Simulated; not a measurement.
# Tl2S (model cell, started as antifluorite): a soft mode frozen in, part 3 of 3

Wanted: the energy along a soft mode of Tl2S (model cell, started as antifluorite) and the structure at the end.

DFT LDA, scalar-relativistic, plane waves, PAW.

So far. Step 4 (The mode frozen in, largest atomic shift 0.45 Å): The run ends at a pressure of 0.27 GPa, with forces up to 0.22 eV/Å. Step 5 (Energy along the mode, all amplitudes (two of the runs …): The lowest of the steps tried is at 0.45 Å, 9.28 meV/atom below the parent; the bottom of the well need not coincide with a step.

The structure was built from a prototype and need not be the compound's stable phase.

### 7. Modes of the new phase, k-mesh 6×6×6

A relaxed structure may still be a saddle point, so its zone-centre modes are computed. No field response is asked, since the mesh shows no gap.

input.yaml

```yaml
crystal:
  lattice:
    - [0.0, -4.4655847825, -4.4652107921]
    - [0.0, 2.7384858885, -2.7381118981]
    - [6.9328672271, 0.0, 0.0]
  atoms:
    - { symbol: S, position: [0.653805073, 0.499902995, 0.5] }
    - { symbol: S, position: [-0.153805073, 1.000097005, 0.0] }
    - { symbol: Tl, position: [0.0240901402, 0.5001155129, 0.7437827464] }
    - { symbol: Tl, position: [0.4759098598, -0.0001155129, 0.2437827464] }
    - { symbol: Tl, position: [0.0240901402, 0.5001155129, 0.2562172536] }
    - { symbol: Tl, position: [0.4759098598, -0.0001155129, 0.7562172536] }
kpoints:
  mp_grid: { grid: [6, 6, 6] }
hamiltonian:
  xc: lda
scf:
  occupations: { method: gaussian, width: 0.01 }
output:
  eigenvalues: true
phonons:
  method: dfpt
```

Run with:

```sh
$ dft run input.yaml --threads 4 --pin off --max-ram 7168MiB --backend cpu --events-out ev --progress --plain --runs-dir out
```

Numbers of over 12 decimals in the logs are rounded to 6 here.

The log of the run:

```text
[...]
Crystal: 6 atoms, lattice volume = 169.545 Å³
Basis set: ecut = 420 eV, 3319 PW (Γ), exchange–correlation on 96×60×96 points (8 copies of the dense FFT grid, shifted against one another)
Bands: 39, of which v1, the nominal top of the filled ones, is band 32 counted from 1 (31 counted from 0)
Symmetry: 4 space group operations
k-points: 112 of 216 (irreducible under 1 space group operation, time reversal used)
[...]
SCF iter   1: F=—  HF=-46326.879543 eV  |F-HF|=—  |Δ(HF+E_count)|=         —  Δρ=5.83e-3  dr2=8.01e-2  ethr=1.77e-3  ⟨swp⟩=6.5  Hψ=17106  notcnv=0
[...]
SCF iter  11: F=-46326.856990 eV  HF=-46326.856990 eV  |F-HF|=7.28e-12  |Δ(HF+E_count)|=  1.46e-11  Δρ=5.18e-8  dr2=3.87e-12  ethr=1.00e-12  ⟨swp⟩=8.8  Hψ=23915  notcnv=0
SCF 1 converged in 11 iterations: F = -46326.856990 eV  dr2 = 3.87e-12
[...]
DFPT response loops at Γ: preconditioner auto → Kerker (q_TF=auto, 2.319 Å⁻¹) (partly filled bands, converged f_vac=0.019); β = 1.00, the filter's whole step (`scf.mixing.beta` (0.50) is not read by the response loops under this deck's `scf.mixing.preconditioner`; to damp them name `kerker` or `kerker_dos`, under which they read `scf.mixing.beta`, and type it under 1.00, their step now; both keys bind the ground state too); Broyden in place of MSR1
SCF converged after 11 iterations
Free energy (F): -46326.856990 eV
[...]
Internal energy: -46326.856902 eV  (E = F + TS)
E sigma→0 (E₀):  -46326.856946 eV
Entropy (-TS):   -0.000088 eV (-0.015 meV/atom)
Fermi energy:    7.755250 eV
[...]
--- Band table (eV; the first three rows and the last of 112) ---
  k-point 0: bands = [... 28 lower, 5.6186, 6.3421, 6.5041, 6.6550, 8.1824, 8.7309, 11.2967, 11.8172, ... 3 higher]
  k-point 1: bands = [... 28 lower, 5.6676, 6.0731, 6.2952, 7.0903, 8.1815, 9.2516, 11.3146, 11.6742, ... 3 higher]
  k-point 2: bands = [... 28 lower, 5.7210, 5.8015, 6.1651, 7.2174, 8.7334, 10.1345, 11.3983, 11.4196, ... 3 higher]
  k-point 111: bands = [... 28 lower, 6.1332, 6.1332, 6.1568, 6.1568, 8.2860, 8.2860, 10.4628, 10.4628, ... 3 higher]
--- Phonons (Γ-DFPT): 6 representative perturbations + reference, on 112 of 216 k-points (Σ response iterations 18) ---
  k mesh reduced under 1 symmetry operation, with k and −k counted as one. Each operation leaves every solved perturbation unchanged. A smaller set is not used because it would not reduce the number of displacements times k-points to solve
  ASR residual: 4.264e-5 → 0.000e0 eV/Å²; symmetrization residual: 2.209e-5 eV/Å²
  ASR residual per site (eV/Å²): 4.26e-5 4.26e-5 3.22e-5 3.22e-5 3.22e-5 3.22e-5
  Γ frequencies (cm⁻¹): 0.00 0.00 0.00 34.08 36.59 37.73 40.92 50.44 53.55 62.00 83.88 86.90 145.44 152.22 159.66 168.70 175.26 224.05
  non-analytic LO–TO correction: not included (Born effective charges unavailable; polar crystals: no LO–TO splitting at Γ)
```

The job ended after 3.6 min (4 threads of AMD EPYC 7R43, shared host; peak memory 2.3 GiB; 12 min of CPU time).

This step gave:

```
sum-rule residual before enforcement                    : 4.26e-5 eV/Å²
point group                                             : 2/m
highest optical mode at the zone centre (no LO-TO term) : 224.1 cm⁻¹
lowest optical zone-centre mode                         : 34.08 cm⁻¹
```

Without the LO-TO term. Patterns of degenerate modes are one choice out of their space. Modes at Γ, with each element's share of the kinetic energy:

```tsv
mode	frequency (cm⁻¹)	symmetry	S %	Tl %
1	0.0	acoustic	7	93
2	0.0	acoustic	7	93
3	0.0	acoustic	7	93
4	34.1	Bg	1	99
5	36.6	Au	0	100
6	37.7	Au	0	100
7	40.9	Ag	5	95
8	50.4	Bg	0	100
9	53.5	Ag	9	91
10	62.0	Bg	3	97
11	83.9	Ag	1	99
12	86.9	Bu	0	100
13	145.4	Au	92	8
14	152.2	Bu	93	7
15	159.7	Ag	95	5
16	168.7	Ag	90	10
17	175.3	Bu	93	7
18	224.1	Bg	95	5
```

Displacements in mode 4 (34.1 cm⁻¹), the largest set to 1:
```
S1  -0.43  0.00  0.00
S2   0.43  0.00  0.00
Tl3  1.00  0.13  0.13
Tl4 -1.00  0.13  0.13
Tl5  1.00 -0.13 -0.13
Tl6 -1.00 -0.13 -0.13
```

Displacements in mode 10 (62.0 cm⁻¹), the largest set to 1:
```
S1   0.95  0.00  0.00
S2  -0.95  0.00  0.00
Tl3  0.29 -1.00 -1.00
Tl4 -0.29 -1.00 -1.00
Tl5  0.29  1.00  1.00
Tl6 -0.29  1.00  1.00
```

Before it was imposed, the acoustic sum rule was missed by 4.3e-5 eV/Å². Small misses are needed for a sound result but don't prove that mesh and cutoff are converged. The lowest optical mode is real, 34.1 cm⁻¹.

### 8. The phases reached

The phases reached along the modes that were followed are set side by side.

Energies are those of the first relaxation, on the mesh of the frozen mode; space group, volume and gap are those of the last relaxation. Phases, by row:

```tsv
mode frozen in	space group	energy from parent (meV/atom)	volume (Å³/atom)	gap on mesh (eV)	lowest zone-centre optical mode (cm⁻¹)	largest shift (Å)
parent	Fm-3m	0	28.94	0.081	–	–
q = (0, -0.5, -0.5), 64i cm⁻¹	Pmmn	-93.79	28.19	0	33.2	0.96
q = (0, -0.5, -0.5), 64i cm⁻¹	Cmcm	-11.31	28.85	0	-48.1	0.472
q = (0, -0.5, -0.5), 64i cm⁻¹	Pmmn	-93.8	28.26	0	34.1	0.971
```

### 9. Outcome

| Quantity | Value |
| --- | --- |
| unstable mode of the parent | q = (0, -0.5, -0.5), 64i cm⁻¹ |
| depth at the lowest point sampled | 9.28 meV/atom |
| largest atomic shift at that point | 0.45 Å |
| space group reached (within 0.01 Å) | Pmmn |
| energy gained over the parent (first relaxation, on the mesh of the frozen mode) | 93.8 meV/atom |
| volume per atom, phase reached | 28.3 Å³ |
| lowest optical zone-centre mode, phase reached | 34.1 cm⁻¹ |
| highest optical mode at the zone centre (no LO-TO term), phase reached | 224 cm⁻¹ |

What this shows: Along this mode the structure falls into Pmmn, 93.8 meV/atom below the parent. At the parent's cell the well is 9.275 meV/atom deep on the steps tried, with its lowest point at a shift of 0.45 Å. Relaxing atoms and cell changes the gain by +84.53 meV/atom against the lowest step (energies at zero smearing). Most of the total comes from this relaxation. The new phase has no imaginary mode at the zone centre of its cell; other wavevectors were not checked. Of the 3 patterns followed to their end from this parent, this one reaches the lowest energy. Each path keeps the symmetry of its pattern, so a lower phase may lie along a pattern not tried. With no gap, or one that is small against the smearing, the frequencies hang on the k mesh and the smearing, most of all near Kohn anomalies. The program warns that the interpolation holds no quadrupole term, so branches close to Γ can be off in this crystal. In at least one run the field response is not settled by the k meshes in reach, so its dielectric tensor, Born charges and longitudinal modes are rough. The program warns that the k mesh may not settle the response. Spin-orbit coupling is left out, which can matter for the heavy elements here. The starting cell was built on a prototype and not taken from a measurement, so the phase need not exist.

[Logs are printed without paths, hosts, clocks, repeated set-up lines and the standing remarks that a program may print on its own settings, such as how far it seeks lower states.]

[Hosts, paths, dates, database ids (printed as entryN), source tags and the programs' standing remarks are cut or masked in the printed files.]
